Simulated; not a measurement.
# Thickness series of a HfB2/Be2C/NbC junction, part 4 of 6

Wanted: T(E), the conductance and its decay constant for HfB2/Be2C/NbC. The lower electrode is HfB2 AlB2(0001), the upper one NbC rock salt(111); the barrier is Be2C fluorite(111) (whole trilayers). In the first transport cell, after relaxation, the nearest pair of electrode and barrier is Hf–Be at 2.64 Å, at a slant, at the lower face and Nb–Be at 2.68 Å, at a slant, at the upper one. All share a net of side 3.106 Å, which strains the lower electrode by -1.4 %, the upper one by -2.4 % and the barrier by +1.4 %, against typed lattice constants near PBE's. The first steps treat the bulk electrodes alone.

PBE DFT, plane waves, PAW files (the session's first sound run).

So far, transmission at the Fermi level (a spin, zone mean): step 5 (transmission over a wide range of energy) 0.00873. Also channels of the lower lead: step 5 0.340.

## (6) Conductance, atomic planes in the barrier 6, gap between the electrodes 7.5 Å

Level of this step: PBE DFT, plane waves, PAW files; ballistic transmission by layer matching between semi-infinite leads.

System of this step: HfB2/Be2C/NbC. The cell holds 43 atoms: 8 Hf, 14 B, 4 Be, 9 C and 8 Nb. Its edges and angles: a = 3.106 Å, b = 3.106 Å, c = 64.281 Å, α = 90.0°, β = 90.0°, γ = 120.0°. Regions: left electrode, 22 atoms (8 Hf and 14 B); barrier, 6 atoms (4 Be and 2 C); right electrode, 15 atoms (8 Nb and 7 C). Vacuum lies along c.

The conductance needs T(E) within ten thermal energies of the Fermi level, on steps under 1.5 kT, and a finer mesh (30×30), since the current can rest on few wavevectors.

Contents of input.yaml:

```yaml
crystal:
  lattice:
    - [3.106, 0.0, 0.0]
    - [-1.553, 2.6898749042, 0.0]
    - [0.0, 0.0, 64.2811183339]
  atoms:
    - { symbol: Hf, position: [0.0, 0.0, 0.1088966742] }
    - { symbol: B, position: [0.33333333, 0.66666667, 0.1362079094] }
    - { symbol: B, position: [0.66666667, 0.33333333, 0.1362079094] }
    - { symbol: Hf, position: [0.0, 0.0, 0.1635191445] }
    - { symbol: B, position: [0.33333333, 0.66666667, 0.1908303797] }
    - { symbol: B, position: [0.66666667, 0.33333333, 0.1908303797] }
    - { symbol: Hf, position: [0.0, 0.0, 0.2181416148] }
    - { symbol: B, position: [0.33333333, 0.66666667, 0.24545285] }
    - { symbol: B, position: [0.66666667, 0.33333333, 0.24545285] }
    - { symbol: Hf, position: [0.0, 0.0, 0.2727640852] }
    - { symbol: B, position: [0.33333333, 0.66666667, 0.3000753203] }
    - { symbol: B, position: [0.66666667, 0.33333333, 0.3000753203] }
    - { symbol: Hf, position: [0.0, 0.0, 0.3273865555] }
    - { symbol: B, position: [0.33333333, 0.66666667, 0.3546977907] }
    - { symbol: B, position: [0.66666667, 0.33333333, 0.3546977907] }
    - { symbol: Hf, position: [0.0, 0.0, 0.3820090258] }
    - { symbol: B, position: [0.33333333, 0.66666667, 0.409320261] }
    - { symbol: B, position: [0.66666667, 0.33333333, 0.409320261] }
    - { symbol: Hf, position: [0.0, 0.0, 0.4366314962] }
    - { symbol: B, position: [0.33333333, 0.66666667, 0.4639427313] }
    - { symbol: B, position: [0.66666667, 0.33333333, 0.4639427313] }
    - { symbol: Hf, position: [0.0, 0.0, 0.491116017] }
    - { symbol: Be, position: [0.33333333, 0.66666667, 0.5212363849] }
    - { symbol: C, position: [0.66666667, 0.33333333, 0.5287813812] }
    - { symbol: Be, position: [0.0, 0.0, 0.5388107187] }
    - { symbol: Be, position: [0.66666667, 0.33333333, 0.5587130108] }
    - { symbol: C, position: [0.0, 0.0, 0.5676895506] }
    - { symbol: Be, position: [0.33333333, 0.66666667, 0.5768093957] }
    - { symbol: Nb, position: [0.66666667, 0.33333333, 0.6078007637] }
    - { symbol: C, position: [0.0, 0.0, 0.6253368459] }
    - { symbol: Nb, position: [0.33333333, 0.66666667, 0.6457804213] }
    - { symbol: C, position: [0.66666667, 0.33333333, 0.6662239966] }
    - { symbol: Nb, position: [0.0, 0.0, 0.686667572] }
    - { symbol: C, position: [0.33333333, 0.66666667, 0.7071111474] }
    - { symbol: Nb, position: [0.66666667, 0.33333333, 0.7275547228] }
    - { symbol: C, position: [0.0, 0.0, 0.7479982982] }
    - { symbol: Nb, position: [0.33333333, 0.66666667, 0.7684418735] }
    - { symbol: C, position: [0.66666667, 0.33333333, 0.7888854489] }
    - { symbol: Nb, position: [0.0, 0.0, 0.8093290243] }
    - { symbol: C, position: [0.33333333, 0.66666667, 0.8297725997] }
    - { symbol: Nb, position: [0.66666667, 0.33333333, 0.850216175] }
    - { symbol: C, position: [0.0, 0.0, 0.8706597504] }
    - { symbol: Nb, position: [0.33333333, 0.66666667, 0.8911033258] }
kpoints:
  mp_grid: { grid: [12, 12, 1] }
scf:
  occupations: { method: fermi_dirac, width: 0.1 }
  max_iter: 150
hamiltonian:
  xc: pbe
output:
  transmission:
    kmesh: [30, 30]
    e_range: [-0.26, 0.27]
    de: 0.0375
    leads: [[9, 12], [35, 37]]
```

Launch:

```console
> dft run input.yaml --threads 4 --pin off --max-ram 10240MiB --backend cpu --events-out ev --progress --plain --runs-dir out
```

Numbers of over 12 decimals in the logs are rounded to 6 here.

What it wrote:

```text
[...]
Crystal: 43 atoms, lattice volume = 537.053 Å³
Basis set: ecut = 420 eV, 10439 PW (Γ)
Bands: 242, of which v1, the nominal top of the filled ones, is band 199 counted from 1 (198 counted from 0)
Symmetry: 6 space group operations
[...]
k-points: 19 of 144 (time reversal used)
[...]
SCF iter   1: F=—  HF=-167028.542376 eV  |F-HF|=—  |Δ(HF+E_count)|=         —  Δρ=1.17e-2  dr2=2.27e2  ethr=1.77e-3  ⟨swp⟩=9.1  Hψ=22931  notcnv=0  defer=70
[...]
SCF iter  12: F=-167027.683299 eV  HF=-167027.683299 eV  |F-HF|=2.19e-8  |Δ(HF+E_count)|=   1.40e-8  Δρ=1.15e-6  dr2=3.39e-8  ethr=2.51e-11  ⟨swp⟩=2.9  Hψ=8528  notcnv=0
SCF 1 converged in 12 iterations: F = -167027.683299 eV  dr2 = 3.39e-8
[...]
transmission: 432 of 4277 steps passed
transmission: 863 of 4277 steps passed
[...]
transmission: 4277 of 4277 steps passed
SCF converged after 12 iterations
Free energy (F): -167027.683299 eV
[...]
Internal energy: -167027.303602 eV  (E = F + TS)
E sigma→0 (E₀):  -167027.493451 eV
Entropy (-TS):   -0.379697 eV (-8.830 meV/atom)
Fermi energy:    14.844373 eV
[...]
--- Band table (eV; the first three rows and the last of 19) ---
  k-point 0: bands = [... 195 lower, 14.5689, 14.5689, 14.7943, 15.0006, 15.0702, 15.0702, 15.3198, 15.3198, ... 39 higher]
  k-point 1: bands = [... 195 lower, 14.4254, 14.7234, 14.7825, 14.7959, 15.1337, 15.1897, 15.2813, 15.2925, ... 39 higher]
  k-point 2: bands = [... 195 lower, 14.2149, 14.2772, 14.4007, 14.5155, 14.6645, 14.6954, 14.9803, 15.0513, ... 39 higher]
  k-point 18: bands = [... 195 lower, 14.7945, 15.0222, 15.0222, 15.6633, 15.7993, 15.8312, 15.8676, 15.9642, ... 39 higher]
--- Transmission ---
  basis      : 73 plane waves across, 47 finite elements along
  points     : 91, standing for a mesh of 30 x 30
  filling    : by the input's occupations and mesh, since the crystals that have channels conduct as metals do. If one of these is a semiconductor, that mesh has misplaced its level
[...]
filled         : 58.4 meV under the level at which it is neutral
    channels       : 3.411111e-1 a spin
    conductance    : 3.2139e14 S/m² at 300 K; may be off by some 0.1 % by where its bands' edges are placed, 19.3 % from the k-mesh, 0.9 % from the distance to neutral
    slowest decay  : 0.0173 /Å at (0.1000, 0.0667)
  crystal 1  : C1Nb1, at the sites [35, 37], period 2.6283 Å, over 18.40 Å; its Hamiltonian steps by up to 27.4 meV: too much for a lead, lay more layers or, if its atoms are ordered, name the step of that order
[...]
filled         : 14.9 meV over the level at which it is neutral
    channels       : 1.206667e0 a spin
[...]
slowest decay  : 0.2261 /Å at (0.3333, 0.3000)
  junction   : crystal 0 to crystal 1, 19.47 to 46.90 Å
    transmission   : 3.741558e-2 a spin
    conductance    : 3.7379e13 S/m² at 300 K (3.6689e13 on every other point, 3.7285e13 on every other energy)
    error estimate : 0.3 % from the energy spacing and 0.3 % from band edges of the leads and from resonances (wavevectors taken as independent; lower de), 22.2 % from the k-mesh, 36.6 % from the steps of its leads' Hamiltonians or their offsets (lay more layers), 5.5 % from the distance to neutral
    resistance     : 2.4745e-2 Ω µm² beyond half of each lead's own
```

Wall time 4 min (4 threads of Arm Neoverse V1, shared host); peak memory 3.8 GiB.

This step gave:

| Item | Value |
| --- | --- |
| free energy | -167027.6833 eV |
| Fermi energy | 14.84 eV |
| transmission at the Fermi level (a spin, zone mean) | 0.03742 |
| channels of the lower lead | 0.3411 |
| channels of the upper lead | 1.207 |
| ballistic conductance of the lower lead | 3.21e14 S/m² |
| potential step in the upper lead | 27.4 meV |
| ballistic conductance of the upper lead | 1.11e15 S/m² |
| junction conductance | 3.74e13 S/m² |
| error estimates by source, in the log's order | 0.3, 0.3, 22.2, 36.6, 5.5 % |
| resistance-area product beyond the leads | 0.02474 Ω um² |

One spin. The transmission, zone mean by energy, zero at the Fermi level:

| energy (eV) | transmission, zone mean |
| --- | --- |
| -0.260 | 0.0399 |
| -0.223 | 0.0373 |
| -0.185 | 0.0359 |
| -0.147 | 0.0369 |
| -0.110 | 0.0403 |
| -0.072 | 0.0427 |
| -0.035 | 0.0446 |
| 0.003 | 0.0374 |
| 0.040 | 0.0378 |
| 0.077 | 0.0330 |
| 0.115 | 0.0436 |
| 0.152 | 0.0466 |
| 0.190 | 0.0436 |
| 0.228 | 0.0413 |
| 0.265 | 0.0452 |

One spin. Table of open channels, zone mean by energy, zero at the Fermi level:

| energy (eV) | lower lead | upper lead |
| --- | --- | --- |
| -0.260 | 0.188 | 1.10 |
| -0.223 | 0.201 | 1.11 |
| -0.185 | 0.214 | 1.13 |
| -0.147 | 0.254 | 1.14 |
| -0.110 | 0.268 | 1.14 |
| -0.072 | 0.301 | 1.14 |
| -0.035 | 0.368 | 1.16 |
| 0.003 | 0.341 | 1.21 |
| 0.040 | 0.348 | 1.21 |
| 0.077 | 0.334 | 1.22 |
| 0.115 | 0.368 | 1.25 |
| 0.152 | 0.408 | 1.26 |
| 0.190 | 0.408 | 1.27 |
| 0.228 | 0.414 | 1.27 |
| 0.265 | 0.441 | 1.28 |

Transmission over k1 and k2. At 0.0025 eV from the Fermi level.

Ten even steps from '_' (0.000) to '@' (0.333), each cell a mean:
```
____________--==__++--________________..++++______--++::____
________________....__________________..++==________::==--__
________________________________________++==____________==++
**..____________________________________++++______________--
::++____________________________________..++________________
__..::__________________..________________--________________
**++..__________________##__________________..--++++++====++
::..____________________******__________________..::..::::::
__________________@@__@@++++++==%%::@@______________________
______________________@@++::....--%%==______________________
______________________::++::____..--**______________________
________________________****--....::++@@____________________
________________________##==##------++@@__##________________
__......________________::__....%%%%##..__::________________
**++++++++**==::..__________________==__________________..==
::::......::::::..::________________++__________________--::
__________________++______________________________________++
**::______________++++____________________________________::
::++--____________==**______________________________________
__..====__________==++..__________________..________________
______--++::______==++..________________..==..::..__________
________..**==____++**__________________++++__..++==________
```
Columns: k1 (b1) from -0.5 to 0.467; rows upwards: k2 (b2) from -0.5 to 0.467.

G = 3.7e13 S/m² (1/G = 0.0268 Ω µm²). The largest error estimate is 37 %, from the leads' potential steps. In the worse lead the potential repeats within 42 meV, which the program flags as too much for a lead, so G carries that doubt. By hand, Landauer's formula with T at one energy: G = (e²/h) ΣT / A = 3.874e-5 S × 0.0748 / 8.355 Å² = 3.5e13 S/m², with T summed over both spins. The printed value averages T over the Fermi window and is 1.1 times this.

## (7) Conductance on a fine mesh, 46 atoms

System of this step: HfB2/Be2C/NbC. The cell holds 46 atoms: 8 Hf, 14 B, 6 Be, 10 C and 8 Nb. Its edges and angles: a = 3.106 Å, b = 3.106 Å, c = 66.814 Å, α = 90.0°, β = 90.0°, γ = 120.0°. Regions: left electrode, 22 atoms (8 Hf and 14 B); barrier, 9 atoms (6 Be and 3 C); right electrode, 15 atoms (8 Nb and 7 C). Vacuum lies along c.

Barrier layers are added or taken out in the middle, and the relaxed faces stay.

Contents of input.yaml:

```yaml
crystal:
  lattice:
    - [3.106, 0.0, 0.0]
    - [-1.553, 2.6898749042, 0.0]
    - [0.0, 0.0, 66.8143480946]
  atoms:
    - { symbol: Hf, position: [0.0, 0.0, 0.1047679159] }
    - { symbol: B, position: [0.33333333, 0.66666667, 0.1310436604] }
    - { symbol: B, position: [0.66666667, 0.33333333, 0.1310436604] }
    - { symbol: Hf, position: [0.0, 0.0, 0.1573194049] }
    - { symbol: B, position: [0.33333333, 0.66666667, 0.1835951494] }
    - { symbol: B, position: [0.66666667, 0.33333333, 0.1835951494] }
    - { symbol: Hf, position: [0.0, 0.0, 0.2098708939] }
    - { symbol: B, position: [0.33333333, 0.66666667, 0.2361466384] }
    - { symbol: B, position: [0.66666667, 0.33333333, 0.2361466384] }
    - { symbol: Hf, position: [0.0, 0.0, 0.2624223829] }
    - { symbol: B, position: [0.33333333, 0.66666667, 0.2886981274] }
    - { symbol: B, position: [0.66666667, 0.33333333, 0.2886981274] }
    - { symbol: Hf, position: [0.0, 0.0, 0.3149738719] }
    - { symbol: B, position: [0.33333333, 0.66666667, 0.3412496164] }
    - { symbol: B, position: [0.66666667, 0.33333333, 0.3412496164] }
    - { symbol: Hf, position: [0.0, 0.0, 0.3675253609] }
    - { symbol: B, position: [0.33333333, 0.66666667, 0.3938011054] }
    - { symbol: B, position: [0.66666667, 0.33333333, 0.3938011054] }
    - { symbol: Hf, position: [0.0, 0.0, 0.4200768499] }
    - { symbol: B, position: [0.33333333, 0.66666667, 0.4463525944] }
    - { symbol: B, position: [0.66666667, 0.33333333, 0.4463525944] }
    - { symbol: Hf, position: [0.0, 0.0, 0.4724956197] }
    - { symbol: Be, position: [0.33333333, 0.66666667, 0.5014739902] }
    - { symbol: C, position: [0.66666667, 0.33333333, 0.508732922] }
    - { symbol: Be, position: [0.0, 0.0, 0.5183820027] }
    - { symbol: Be, position: [0.66666667, 0.33333333, 0.5375297101] }
    - { symbol: C, position: [0.0, 0.0, 0.5465238567] }
    - { symbol: Be, position: [0.33333333, 0.66666667, 0.555907035] }
    - { symbol: Be, position: [0.0, 0.0, 0.5754441676] }
    - { symbol: C, position: [0.33333333, 0.66666667, 0.5840803668] }
    - { symbol: Be, position: [0.66666667, 0.33333333, 0.5928544379] }
    - { symbol: Nb, position: [0.0, 0.0, 0.622670785] }
    - { symbol: C, position: [0.33333333, 0.66666667, 0.6395419961] }
    - { symbol: Nb, position: [0.66666667, 0.33333333, 0.6592104644] }
    - { symbol: C, position: [0.0, 0.0, 0.6788789327] }
    - { symbol: Nb, position: [0.33333333, 0.66666667, 0.698547401] }
    - { symbol: C, position: [0.66666667, 0.33333333, 0.7182158693] }
    - { symbol: Nb, position: [0.0, 0.0, 0.7378843377] }
    - { symbol: C, position: [0.33333333, 0.66666667, 0.757552806] }
    - { symbol: Nb, position: [0.66666667, 0.33333333, 0.7772212743] }
    - { symbol: C, position: [0.0, 0.0, 0.7968897426] }
    - { symbol: Nb, position: [0.33333333, 0.66666667, 0.8165582109] }
    - { symbol: C, position: [0.66666667, 0.33333333, 0.8362266792] }
    - { symbol: Nb, position: [0.0, 0.0, 0.8558951475] }
    - { symbol: C, position: [0.33333333, 0.66666667, 0.8755636158] }
    - { symbol: Nb, position: [0.66666667, 0.33333333, 0.8952320841] }
kpoints:
  mp_grid: { grid: [12, 12, 1] }
scf:
  occupations: { method: fermi_dirac, width: 0.1 }
  max_iter: 150
hamiltonian:
  xc: pbe
output:
  transmission:
    kmesh: [30, 30]
    e_range: [-0.26, 0.27]
    de: 0.0375
    leads: [[9, 12], [38, 40]]
```

What it wrote:

```text
[...]
Crystal: 46 atoms, lattice volume = 558.217 Å³
Basis set: ecut = 420 eV, 10855 PW (Γ)
Bands: 249, of which v1, the nominal top of the filled ones, is band 203 counted from 1 (202 counted from 0)
Symmetry: 6 space group operations
[...]
k-points: 19 of 144 (time reversal used)
[...]
SCF iter   1: F=—  HF=-167465.578432 eV  |F-HF|=—  |Δ(HF+E_count)|=         —  Δρ=1.16e-2  dr2=2.55e2  ethr=1.77e-3  ⟨swp⟩=9.8  Hψ=24656  notcnv=0  defer=84
[...]
SCF iter  12: F=-167464.745447 eV  HF=-167464.745447 eV  |F-HF|=6.00e-8  |Δ(HF+E_count)|=   1.66e-8  Δρ=1.32e-6  dr2=7.00e-8  ethr=2.46e-11  ⟨swp⟩=15.7  Hψ=16769  notcnv=0
SCF 1 converged in 12 iterations: F = -167464.745447 eV  dr2 = 7.00e-8
[...]
transmission: 459 of 4550 steps passed
transmission: 917 of 4550 steps passed
[...]
transmission: 4550 of 4550 steps passed
SCF converged after 12 iterations
Free energy (F): -167464.745447 eV
[...]
Internal energy: -167464.360909 eV  (E = F + TS)
E sigma→0 (E₀):  -167464.553178 eV
Entropy (-TS):   -0.384538 eV (-8.360 meV/atom)
Fermi energy:    14.660530 eV
[...]
--- Band table (eV; the first three rows and the last of 19) ---
  k-point 0: bands = [... 199 lower, 14.3857, 14.3857, 14.6108, 14.8323, 14.8862, 14.8862, 15.1363, 15.1363, ... 42 higher]
  k-point 1: bands = [... 199 lower, 14.2417, 14.5509, 14.6000, 14.6148, 14.9660, 15.0049, 15.0975, 15.1104, ... 42 higher]
  k-point 2: bands = [... 199 lower, 14.0276, 14.0863, 14.2175, 14.3413, 14.4818, 14.5110, 14.8416, 14.8682, ... 42 higher]
  k-point 18: bands = [... 199 lower, 14.6490, 14.8381, 14.8381, 15.5052, 15.6137, 15.6839, 15.7227, 15.7373, ... 42 higher]
--- Transmission ---
  basis      : 73 plane waves across, 50 finite elements along
  points     : 91, standing for a mesh of 30 x 30
[...]
filled         : 57.0 meV under the level at which it is neutral
    channels       : 3.411111e-1 a spin
[...]
slowest decay  : 0.0183 /Å at (0.1000, 0.0667)
[...]
filled         : 12.4 meV over the level at which it is neutral
    channels       : 1.206667e0 a spin
[...]
slowest decay  : 0.2266 /Å at (0.3333, 0.3000)
  junction   : crystal 0 to crystal 1, 19.47 to 49.17 Å
    transmission   : 1.100092e-2 a spin
[...]
resistance     : 9.7443e-2 Ω µm² beyond half of each lead's own
```

Wall time 4.4 min (4 threads); peak memory 4 GiB.

Numbers from this step:

```
free energy                                         : -167464.7454 eV
Fermi energy                                        : 14.66 eV
transmission at the Fermi level (a spin, zone mean) : 0.01100
ballistic conductance of the lower lead             : 3.22e14 S/m²
potential step in the upper lead                    : 30.1 meV
ballistic conductance of the upper lead             : 1.10e15 S/m²
junction conductance                                : 1.01e13 S/m²
error estimates by source, in the log's order       : 2.3, 2.3, 71.9, 67.3, 20.6 %
resistance-area product beyond the leads            : 0.09744 Ω um²
```

One spin. Table of transmission, zone mean by energy, zero at the Fermi level:

| energy (eV) | transmission, zone mean |
| --- | --- |
| -0.260 | 0.0124 |
| -0.223 | 0.0151 |
| -0.185 | 0.0123 |
| -0.147 | 0.0101 |
| -0.110 | 0.00949 |
| -0.072 | 0.0104 |
| -0.035 | 0.0138 |
| 0.003 | 0.0110 |
| 0.040 | 0.00807 |
| 0.077 | 0.00556 |
| 0.115 | 0.00948 |
| 0.152 | 0.0172 |
| 0.190 | 0.0134 |
| 0.228 | 0.00973 |
| 0.265 | 0.0113 |

One spin. The open channels, zone mean by energy, zero at the Fermi level:

| energy (eV) | lower lead | upper lead |
| --- | --- | --- |
| -0.260 | 0.188 | 1.10 |
| -0.223 | 0.201 | 1.11 |
| -0.185 | 0.214 | 1.13 |
| -0.147 | 0.268 | 1.14 |
| -0.110 | 0.268 | 1.14 |
| -0.072 | 0.301 | 1.14 |
| -0.035 | 0.368 | 1.16 |
| 0.003 | 0.341 | 1.21 |
| 0.040 | 0.348 | 1.21 |
| 0.077 | 0.334 | 1.21 |
| 0.115 | 0.368 | 1.25 |
| 0.152 | 0.408 | 1.26 |
| 0.190 | 0.408 | 1.27 |
| 0.228 | 0.414 | 1.27 |
| 0.265 | 0.441 | 1.28 |

Transmission over k1 and k2. At 0.0025 eV from the Fermi level.

Ten even steps from '0' (0.000) to '9' (0.569), each cell a mean:
```
000000000000000000000000000000
000000000000000000000000000000
000000000000000000000000000000
000000000000000000000000000000
000000000000000000000000000000
000000000000100000000000000000
000000000000800000000000000000
000000000000111000000000000000
000000000901100010900000000000
000000000002000001000000000000
000000000000000000100000000000
000000000000110000010000000000
000000000000711000020700000000
000000000000200011100200000000
000000000000000000400000000000
000000000000000000500000000000
000000000000000000000000000000
000000000000000000000000000000
000000000000000000000000000000
000000000000000000000000000000
000000000000000000000000000000
000000000000000000000000000000
```
Columns: k1 (b1) from -0.5 to 0.467; rows upwards: k2 (b2) from -0.5 to 0.467.

G = 1.0e13 S/m² (1/G = 0.0995 Ω µm²), 0.27 times the step before of this kind. The largest error estimate is 72 %, from the mesh across the current. In the worse lead the potential repeats within 42 meV, which the program flags as too much for a lead, so G carries that doubt.

[end of part 4 of 6]

[Logs are printed without paths, hosts, clocks, repeated set-up lines and the standing remarks that a program may print on its own settings, such as how far it seeks lower states.]

[Hosts, paths, dates, database ids (printed as entryN), source tags and the programs' standing remarks are cut or masked in the printed files.]
